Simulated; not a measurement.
# Simulated STM of Ir(210)

What would an STM show on Ir(210) at several biases?

Calculated with an electronic-structure code; plane-wave DFT, PBE-D3(BJ), built-in PAW, in the first sound run; inputs show where later runs differ.

## 1. The structure

The cell holds 11 atoms: 11 Ir. Its edges and angles: a = 3.840 Å, b = 4.703 Å, c = 25.587 Å, α = 90.0°, β = 90.0°, γ = 114.1°. Vacuum lies along c.

## 2. Relaxing the slab

The structure is relaxed first, because levels and dipoles at a surface follow the positions of the outer atoms.

File input.yaml:

```yaml
crystal:
  lattice:
    - [3.84, 0.0, 0.0]
    - [-1.92, 4.29325052, 0.0]
    - [0.0, 0.0, 25.5865010336]
  atoms:
    - { symbol: Ir, position: [0.1, 0.2, 0.3322064236] }
    - { symbol: Ir, position: [0.8, 0.6, 0.3657651389] }
    - { symbol: Ir, position: [0.5, 0.0, 0.3993238541] }
    - { symbol: Ir, position: [0.2, 0.4, 0.4328825694] }
    - { symbol: Ir, position: [0.9, 0.8, 0.4664412847] }
    - { symbol: Ir, position: [0.6, 0.2, 0.5] }
    - { symbol: Ir, position: [0.3, 0.6, 0.5335587153] }
    - { symbol: Ir, position: [0.0, 0.0, 0.5671174306] }
    - { symbol: Ir, position: [0.7, 0.4, 0.6006761459] }
    - { symbol: Ir, position: [0.4, 0.8, 0.6342348611] }
    - { symbol: Ir, position: [0.1, 0.2, 0.6677935764] }
kpoints:
  mp_grid: { grid: [8, 7, 1] }
hamiltonian:
  xc: pbe
  dispersion: d3bj
scf:
  occupations: { method: fermi_dirac, width: 0.1 }
  convergence: { dr2_threshold: 1.0e-08 }
efield:
  axis: 3
  dipole_correction: true
  ramp_position: 0.97
  ramp_width: 0.06
relax:
  f_tol: 0.015
  max_steps: 90
  constraints: [{ sites: [0, 1, 2] }]
output:
  write_potential: true
  write_density: true
  volumetric_format: npy
```

Run with:

```sh
dft run input.yaml --threads 4 --pin off --max-ram 6144MiB --backend cpu --events-out ev --progress --plain --runs-dir out
```

Numbers of over 12 decimals in the logs are rounded to 6 here.

What it wrote:

```text
Warning: crystal.symmetry: narrowed to the stabiliser of the k-point mesh — unitary ops 2 → 1; excluded 1 operation that carries a point of the 8×7×1 mesh (shift [0, 0, 0]) off the mesh (the run samples exactly the mesh kpoints.mp_grid names, as under crystal.symmetry.detect: false, and its converged state has the mesh's symmetry, not the crystal's; ε∞, the Born charges and the force constants of a linear response (`dielectric:` by the response, `phonons.method: dfpt`) are averaged over those of the crystal's operations that the state keeps within a tolerance, where `mesh_tensors`, `unaveraged_element` or `gamma_mean_max_change_ev_ang2` stands beside them; [rest of the remark cut]
Engine: dft, aarch64-unknown-linux-gnu
Pseudopotentials: kind: paw
Pseudopotential: Ir, paw, valence charge 17, recommended cutoff 420 eV (normal), Ir.paw
Functional definition: PBE
  parameter kappa = 0.804
  parameter beta = 0.066725
  exchange = pbe_x(kappa = kappa, mu = beta*pi^2/3)
  correlation = pbe_c(beta = beta)
Crystal: 11 atoms, lattice volume = 421.821 Å³
Basis set: ecut = 420 eV, 8217 PW (Γ), exchange–correlation on 54×64×360 points (8 copies of the dense FFT grid, shifted against one another)
Bands: 113, of which v1, the nominal top of the filled ones, is band 94 counted from 1 (93 counted from 0)
Symmetry: 1 space group operations
k-points: 29 of 56 (time reversal used)
Non-local potential: Ir, projectors of the file, l = 0: 3, l = 1: 2, l = 2: 2, l = 3: 1
PAW form: soft (Blöchl's): semilocal exchange-correlation on the pseudo side does not see the compensation charge
PAW one-centre angular grid: Ir, 590 points (default); XC on 64 Gauss nodes
Initial density: superposition of atomic densities (neutral atoms: chi_scale 0, normalization atom), corrected by the library's trained network
Initial wavefunctions: pseudopotential atomic-orbital guess
Functional: x = pbe(κ = 0.804, μ = 0.219515), c = pbe(β = 0.066725)
SCF iter   1: F=—  HF=-131288.040130 eV  |F-HF|=—  |Δ(HF+E_count)|=         —  Δρ=1.01e-2  dr2=3.72e0  ethr=1.77e-3  p=0.000 e·Å  D=1.71e-14 V/Å  ΔV_dip=-0.00 eV  dr2_dipole=1.58e-7  V_vac-E_F(+/−)=4.65/4.65 eV  ⟨swp⟩=7.6  Hψ=13484  notcnv=0  defer=35
efield: sawtooth ramp at fractional position 0.9700 (set: `efield.ramp_position`, or a place that a band, a saddle search or an elastic batch's reference lends), width 0.0600; the density the first Hamiltonian is built on has a dipole p = 0.000 e·Å; the dipole correction subtracts the counter field D = 1.71e-14 V/Å, which shifts the + side's vacuum level by -0.00 eV against the − side's; the planar-averaged density in the ramp window peaks in size at 1.6e-5 e/Å³
preconditioner: auto → LDOS  [metal: Δε(μ)=0.015 eV  Ē_g=5.971 eV  σ=0.100 eV  W_gap=0.04  n_scr=100 (ndim 8)  ℏωp=18.0 eV  f_vac=0.559  D(μ)=13.58/eV (n_scr^D=100)  β→1.0]
SCF iter   2: F=—  HF=-131287.973323 eV  |F-HF|=—  |Δ(HF+E_count)|=   6.68e-2  Δρ=2.51e-3  dr2=3.03e-2  ethr=1.77e-3  p=0.000 e·Å  D=8.47e-6 V/Å  ΔV_dip=-0.00 eV  dr2_dipole=6.30e-7  V_vac-E_F(+/−)=4.86/4.86 eV  ⟨swp⟩=2.3  Hψ=3928  notcnv=0  defer=60
SCF iter   3: F=—  HF=-131287.972834 eV  |F-HF|=—  |Δ(HF+E_count)|=   4.89e-4  Δρ=1.13e-3  dr2=1.39e-2  ethr=1.62e-5  p=-0.000 e·Å  D=-1.34e-5 V/Å  ΔV_dip=0.00 eV  dr2_dipole=8.19e-8  V_vac-E_F(+/−)=4.88/4.88 eV  ⟨swp⟩=3.0  Hψ=6610  notcnv=0  defer=61
SCF iter   4: F=—  HF=-131287.970353 eV  |F-HF|=—  |Δ(HF+E_count)|=   2.48e-3  Δρ=2.87e-4  dr2=7.84e-4  ethr=7.41e-6  p=-0.000 e·Å  D=-2.43e-6 V/Å  ΔV_dip=0.00 eV  dr2_dipole=2.42e-9  V_vac-E_F(+/−)=4.90/4.90 eV  ⟨swp⟩=2.0  Hψ=4827  notcnv=0  defer=61
SCF iter   5: F=—  HF=-131287.970278 eV  |F-HF|=—  |Δ(HF+E_count)|=   7.58e-5  Δρ=8.50e-5  dr2=7.74e-5  ethr=4.20e-7  p=-0.000 e·Å  D=-1.21e-6 V/Å  ΔV_dip=0.00 eV  dr2_dipole=3.91e-10  V_vac-E_F(+/−)=4.91/4.91 eV  ⟨swp⟩=3.6  Hψ=6969  notcnv=0  defer=61
SCF iter   6: F=—  HF=-131287.970244 eV  |F-HF|=—  |Δ(HF+E_count)|=   3.38e-5  Δρ=3.01e-5  dr2=8.54e-6  ethr=4.14e-8  p=-0.000 e·Å  D=-6.05e-7 V/Å  ΔV_dip=0.00 eV  dr2_dipole=6.74e-10  V_vac-E_F(+/−)=4.91/4.91 eV  ⟨swp⟩=2.0  Hψ=4623  notcnv=0  defer=61
SCF iter   7: F=—  HF=-131287.970165 eV  |F-HF|=—  |Δ(HF+E_count)|=   7.93e-5  Δρ=1.15e-5  dr2=1.05e-6  ethr=4.57e-9  p=0.000 e·Å  D=1.90e-7 V/Å  ΔV_dip=-0.00 eV  dr2_dipole=8.84e-11  V_vac-E_F(+/−)=4.91/4.91 eV  ⟨swp⟩=2.0  Hψ=4736  notcnv=0  defer=61
SCF iter   8: F=—  HF=-131287.970165 eV  |F-HF|=—  |Δ(HF+E_count)|=   8.29e-7  Δρ=4.35e-6  dr2=1.65e-7  ethr=5.64e-10  p=0.000 e·Å  D=8.30e-8 V/Å  ΔV_dip=-0.00 eV  dr2_dipole=1.49e-11  V_vac-E_F(+/−)=4.91/4.91 eV  ⟨swp⟩=2.3  Hψ=5470  notcnv=0  defer=61
SCF iter   9: F=—  HF=-131287.970165 eV  |F-HF|=—  |Δ(HF+E_count)|=   5.99e-8  Δρ=1.76e-6  dr2=2.04e-8  ethr=8.81e-11  p=0.000 e·Å  D=2.71e-8 V/Å  ΔV_dip=-0.00 eV  dr2_dipole=5.18e-13  V_vac-E_F(+/−)=4.91/4.91 eV  ⟨swp⟩=2.8  Hψ=5594  notcnv=0  defer=61
SCF iter  10: F=-131287.970166 eV  HF=-131287.970165 eV  |F-HF|=1.97e-8  |Δ(HF+E_count)|=   6.10e-8  Δρ=5.91e-7  dr2=2.24e-9  ethr=5.35e-12  p=0.000 e·Å  D=4.87e-8 V/Å  ΔV_dip=-0.00 eV  dr2_dipole=6.62e-13  V_vac-E_F(+/−)=4.91/4.91 eV  ⟨swp⟩=10.2  Hψ=23031  notcnv=0
SCF 1 converged in 10 iterations: F = -131287.970166 eV  dr2 = 2.24e-9
  greatest PAW one-centre occupation: 1.000 electrons in one spin orbital (limit 2), on the Ir atom at site 5 (counted from 0), in its partial waves of l = 0
relax step   1: F+E_penalty+E_count = -131287.97016551 eV  Δ(F+E_penalty+E_count) = +0.000e0 eV  max|allowed force component| = 1.829e0 eV/Å  Δτ_max = 0.0000 Å  (10 SCF iters, accepted)
Initial density: handed on by an earlier stage of this run
Initial wavefunctions: those handed on with the density
iter 1 solved again at ethr=1.45e-3 eV; its pass at ethr=3.10e-3 eV (dr2=2.70e0 eV) is discarded
SCF iter   1: F=—  HF=-131288.178081 eV  |F-HF|=—  |Δ(HF+E_count)|=         —  Δρ=1.12e-2  dr2=2.28e0  ethr=1.45e-3  p=0.000 e·Å  D=2.51e-7 V/Å  ΔV_dip=-0.00 eV  dr2_dipole=6.90e-1  V_vac-E_F(+/−)=4.89/4.89 eV  ⟨swp⟩=1.3  Hψ=10723  notcnv=0  defer=60
efield: sawtooth ramp at fractional position 0.9700 (set: `efield.ramp_position`, or a place that a band, a saddle search or an elastic batch's reference lends), width 0.0600; the density the first Hamiltonian is built on has a dipole p = 0.000 e·Å; the dipole correction subtracts the counter field D = 2.51e-7 V/Å, which shifts the + side's vacuum level by -0.00 eV against the − side's; the planar-averaged density in the ramp window peaks in size at 2.1e-6 e/Å³
[...]
SCF iter   8: F=—  HF=-131288.159887 eV  |F-HF|=—  |Δ(HF+E_count)|=   6.70e-8  Δρ=1.72e-6  dr2=1.82e-8  ethr=6.98e-11  p=-0.006 e·Å  D=-2.52e-3 V/Å  ΔV_dip=0.06 eV  dr2_dipole=1.70e-12  V_vac-E_F(+/−)=4.96/4.90 eV  ⟨swp⟩=2.1  Hψ=4924  notcnv=0  defer=59
SCF iter   9: F=-131288.159887 eV  HF=-131288.159887 eV  |F-HF|=1.54e-8  |Δ(HF+E_count)|=   1.00e-8  Δρ=5.94e-7  dr2=2.38e-9  ethr=5.35e-12  p=-0.006 e·Å  D=-2.52e-3 V/Å  ΔV_dip=0.06 eV  dr2_dipole=3.34e-11  V_vac-E_F(+/−)=4.96/4.90 eV  ⟨swp⟩=10.1  Hψ=23371  notcnv=0
SCF 3 converged in 9 iterations: F = -131288.159887 eV  dr2 = 2.38e-9
relax step   3: F+E_penalty+E_count = -131288.15988712 eV  Δ(F+E_penalty+E_count) = -6.406e-2 eV  max|allowed force component| = 1.415e-1 eV/Å  Δτ_max = 0.0681 Å  (9 SCF iters, accepted)
[...]
relax step   4: F+E_penalty+E_count = -131288.16292194 eV  Δ(F+E_penalty+E_count) = -3.035e-3 eV  max|allowed force component| = 3.175e-2 eV/Å  Δτ_max = 0.0301 Å  (8 SCF iters, accepted)
[...]
relax step   5: F+E_penalty+E_count = -131288.16319292 eV  Δ(F+E_penalty+E_count) = -2.710e-4 eV  max|allowed force component| = 1.690e-2 eV/Å  Δτ_max = 0.0078 Å  (7 SCF iters, accepted)
SCF iter   1: F=—  HF=-131288.163328 eV  |F-HF|=—  |Δ(HF+E_count)|=         —  Δρ=8.91e-5  dr2=2.62e-5  ethr=8.71e-7  p=-0.006 e·Å  D=-2.62e-3 V/Å  ΔV_dip=0.07 eV  dr2_dipole=5.38e-6  V_vac-E_F(+/−)=4.96/4.89 eV  ⟨swp⟩=2.0  Hψ=5462  notcnv=0  defer=59
efield: sawtooth ramp at fractional position 0.9700 (set: `efield.ramp_position`, or a place that a band, a saddle search or an elastic batch's reference lends), width 0.0600; the density the first Hamiltonian is built on has a dipole p = -0.006 e·Å; the dipole correction subtracts the counter field D = -2.62e-3 V/Å, which shifts the + side's vacuum level by +0.07 eV against the − side's; the planar-averaged density in the ramp window peaks in size at 2.4e-6 e/Å³
preconditioner: auto → LDOS  [metal: Δε(μ)=0.009 eV  Ē_g=6.126 eV  σ=0.100 eV  W_gap=0.02  n_scr=100 (ndim 8)  ℏωp=18.0 eV  f_vac=0.564  D(μ)=13.36/eV (n_scr^D=100)  β→1.0]
SCF iter   2: F=—  HF=-131288.163319 eV  |F-HF|=—  |Δ(HF+E_count)|=   8.58e-6  Δρ=2.98e-5  dr2=5.64e-6  ethr=1.40e-8  p=-0.006 e·Å  D=-2.68e-3 V/Å  ΔV_dip=0.07 eV  dr2_dipole=1.34e-7  V_vac-E_F(+/−)=4.96/4.89 eV  ⟨swp⟩=3.1  Hψ=8042  notcnv=0  defer=59
SCF iter   3: F=—  HF=-131288.163243 eV  |F-HF|=—  |Δ(HF+E_count)|=   7.62e-5  Δρ=1.37e-5  dr2=1.87e-6  ethr=3.02e-9  p=-0.006 e·Å  D=-2.66e-3 V/Å  ΔV_dip=0.07 eV  dr2_dipole=1.29e-8  V_vac-E_F(+/−)=4.96/4.89 eV  ⟨swp⟩=2.4  Hψ=6141  notcnv=0  defer=59
SCF iter   4: F=—  HF=-131288.163242 eV  |F-HF|=—  |Δ(HF+E_count)|=   3.39e-7  Δρ=3.39e-6  dr2=8.47e-8  ethr=1.00e-9  p=-0.006 e·Å  D=-2.67e-3 V/Å  ΔV_dip=0.07 eV  dr2_dipole=7.14e-9  V_vac-E_F(+/−)=4.96/4.89 eV  ⟨swp⟩=3.0  Hψ=6055  notcnv=0  defer=59
SCF iter   5: F=—  HF=-131288.163242 eV  |F-HF|=—  |Δ(HF+E_count)|=   2.98e-8  Δρ=1.13e-6  dr2=1.18e-8  ethr=4.53e-11  p=-0.006 e·Å  D=-2.68e-3 V/Å  ΔV_dip=0.07 eV  dr2_dipole=1.10e-9  V_vac-E_F(+/−)=4.96/4.89 eV  ⟨swp⟩=2.2  Hψ=5490  notcnv=0  defer=59
SCF iter   6: F=-131288.163242 eV  HF=-131288.163242 eV  |F-HF|=3.20e-9  |Δ(HF+E_count)|=   2.27e-8  Δρ=3.25e-7  dr2=1.06e-9  ethr=5.35e-12  p=-0.006 e·Å  D=-2.68e-3 V/Å  ΔV_dip=0.07 eV  dr2_dipole=6.94e-11  V_vac-E_F(+/−)=4.96/4.89 eV  ⟨swp⟩=10.0  Hψ=22432  notcnv=0
SCF 6 converged in 6 iterations: F = -131288.163242 eV  dr2 = 1.06e-9
relax step   6: F+E_penalty+E_count = -131288.16324248 eV  Δ(F+E_penalty+E_count) = -4.956e-5 eV  max|allowed force component| = 5.260e-3 eV/Å  Δτ_max = 0.0015 Å  (6 SCF iters, accepted)
NSCF: frozen V_eff on 29 k-points
the band table was solved once a step of the walk had ended and its energy, with any forces and stress, was formed, with the checks that follow a solve (16684 applications of the Hamiltonian). They found nothing against the state; the energy, forces and stress were not computed again (output.eigenvalues in the input reference)
WARN: The output density's exchange-correlation potential varies sharply where the density is thin. Do not read a vacuum level from v_tot or v_xc, or from such a field of the output density. On a cell that repeats whose density bears no net charge and no dipole along the vacuum's axis use v_es (v_loc + v_h of the components); under efield.dipole_correction with no amplitude use v_es + v_field, which holds any externa [...]
SCF converged after 6 iterations
Free energy (F): -131288.163242 eV
Harris-Foulkes:  -131288.163242 eV  (|F-HF|=3.20e-9)
Internal energy: -131287.720627 eV  (E = F + TS)
E sigma→0 (E₀):  -131287.941935 eV
Entropy (-TS):   -0.442615 eV (-40.238 meV/atom)
Fermi energy:    6.359647 eV
Dipole field:    D = -0.002670 V/Å  (p = -0.006224 e·Å, saw-weighted, corrected)
Work function:   Φ+ = 4.9634 eV   Φ− = 4.8951 eV
Levels:          The Fermi level and band energies are counted from a zero that moves with the ramp; work functions are not
--- Per-component energies (eV) ---
  E_band       = -4473.830275
  E_kinetic    = 6843.384497
  E_local      = -340644.448764  (includes V_loc(G=0)·N_el)
  E_nonlocal   = 804.664480
  E_hartree    = 167182.038590
  E_xc         = -2938.964065
  E_vxc        = -3288.967350  (∫ρ·V_xc dr)
  E_paw        = -101458.686881  (= ΣΔE_a)
  E_vpaw       = -2552.523656  (= ΣTr[D̂ρ^β])
  E_aug_tail   = 0.000626  (compensation charges beyond the density's cutoff)
  E_efield     = 0.000008  (sawtooth field / dipole correction)
  E_vefield    = -0.018863  (∫n·V_field dr)
  E_ewald      = 138930.316927
  E_disp       = -6.026046  (pairwise vdW)
  E_smearing   = -0.442615  (= −TS)
  E_closure    = 0.000000  (closes the sum)
  Σ components = -131288.163242   (vs F -131288.163242, Δ=0.00e0)
--- Forces (eV/Å), atoms counted from 1 ---
  atom   1  Ir    -0.00737034     0.00436151     1.56858463
  atom   2  Ir     0.00259489    -0.07023153    -0.43511060
  atom   3  Ir     0.00477396     0.06488826    -1.13387066
  atom   4  Ir    -0.00000350     0.00029616     0.00031399
  atom   5  Ir    -0.00000232     0.00034577    -0.00054412
  atom   6  Ir     0.00002889     0.00019219     0.00028701
  atom   7  Ir    -0.00000539     0.00007126    -0.00042816
  atom   8  Ir     0.00007699     0.00028899    -0.00090316
  atom   9  Ir    -0.00011330     0.00103948     0.00090835
  atom  10  Ir     0.00003001    -0.00526006     0.00158278
  atom  11  Ir    -0.00000984     0.00400870    -0.00082846
  max |Σ_I F_I| component: 8.38e-6 eV/Å
--- Band table (eV; the first three rows and the last of 29) ---
  k-point 0: bands = [... 90 lower, 5.8238, 6.0319, 6.2927, 6.4391, 6.6036, 6.8403, 6.9123, 7.0516, ... 15 higher]
  k-point 1: bands = [... 90 lower, 6.0095, 6.1380, 6.1505, 6.2759, 6.6475, 6.6753, 6.7882, 6.8393, ... 15 higher]
  k-point 2: bands = [... 90 lower, 6.1756, 6.2014, 6.2664, 6.5062, 6.5552, 6.5854, 6.7714, 6.8574, ... 15 higher]
  k-point 28: bands = [... 90 lower, 5.7728, 6.1190, 6.2450, 6.3858, 6.5131, 6.5978, 6.7440, 6.9714, ... 15 higher]
--- Relaxed structure (6 steps of the walk, 6 accepted, 0 SCFs on fresh bases) ---
  F+E_penalty+E_count = -131288.16324248 eV   max|allowed force component| = 5.260e-3 eV/Å
  atoms:
    - { symbol: Ir, position: [0.1, 0.2, 0.332206] }
    - { symbol: Ir, position: [0.8, 0.600000, 0.3657651389] }
    - { symbol: Ir, position: [0.5, 0.0, 0.399324] }
    - { symbol: Ir, position: [0.201718, 0.403682, 0.430730] }
    - { symbol: Ir, position: [0.902273, 0.804635, 0.465682] }
    - { symbol: Ir, position: [0.600328, 0.200715, 0.499196] }
    - { symbol: Ir, position: [0.296989, 0.594001, 0.531180] }
    - { symbol: Ir, position: [-0.00332096, -0.00688635, 0.565523] }
    - { symbol: Ir, position: [0.701926, 0.403942, 0.601344] }
    - { symbol: Ir, position: [0.400032, 0.800401, 0.631721] }
    - { symbol: Ir, position: [0.100189, 0.200047, 0.661071] }
```

The job ended after 4.2 min (4 threads of Arm Neoverse V1, shared host; peak memory 1.7 GiB; 17 min of CPU time).

Relaxation path:

| step | energy less that of the first step (eV) | largest force component (eV/Å) |
| --- | --- | --- |
| 1 | 0.0000 | 1.8289 |
| 2 | -0.1257 | 1.2543 |
| 3 | -0.1897 | 0.1415 |
| 4 | -0.1928 | 0.0317 |
| 5 | -0.1930 | 0.0169 |
| 6 | -0.1931 | 0.0053 |

The atoms that moved most (Å):

| atom | dx | dy | dz | length |
| --- | --- | --- | --- | --- |
| Ir11 | 0.001 | 0.000 | -0.172 | 0.172 |
| Ir7 | 0.000 | -0.026 | -0.061 | 0.066 |
| Ir10 | -0.001 | 0.002 | -0.064 | 0.064 |
| Ir4 | 0.000 | 0.016 | -0.055 | 0.057 |
| Ir8 | 0.000 | -0.030 | -0.041 | 0.050 |
| Ir5 | 0.000 | 0.020 | -0.019 | 0.028 |
| Ir9 | 0.000 | 0.017 | 0.017 | 0.024 |
| Ir6 | 0.000 | 0.003 | -0.021 | 0.021 |

This step gave:

- energy at zero smearing: -131287.9419 eV
- work function, upper face: 4.963 eV
- work function, lower face: 4.895 eV
- dipole along the normal: -0.006224 e·Å
- step between the vacuum levels: 0.06831 eV

The relaxation took 6 steps and lowered the energy by 0.19 eV; the largest force on the free atoms ends at 0.0053 eV/Å.

The work function of the upper face is 4.96 eV.

[end of part 1 of 3]

[Logs are printed without paths, hosts, clocks, repeated set-up lines and the standing remarks that a program may print on its own settings, such as how far it seeks lower states.]

[Hosts, paths, dates, database ids (printed as entryN), source tags and the programs' standing remarks are cut or masked in the printed files.]
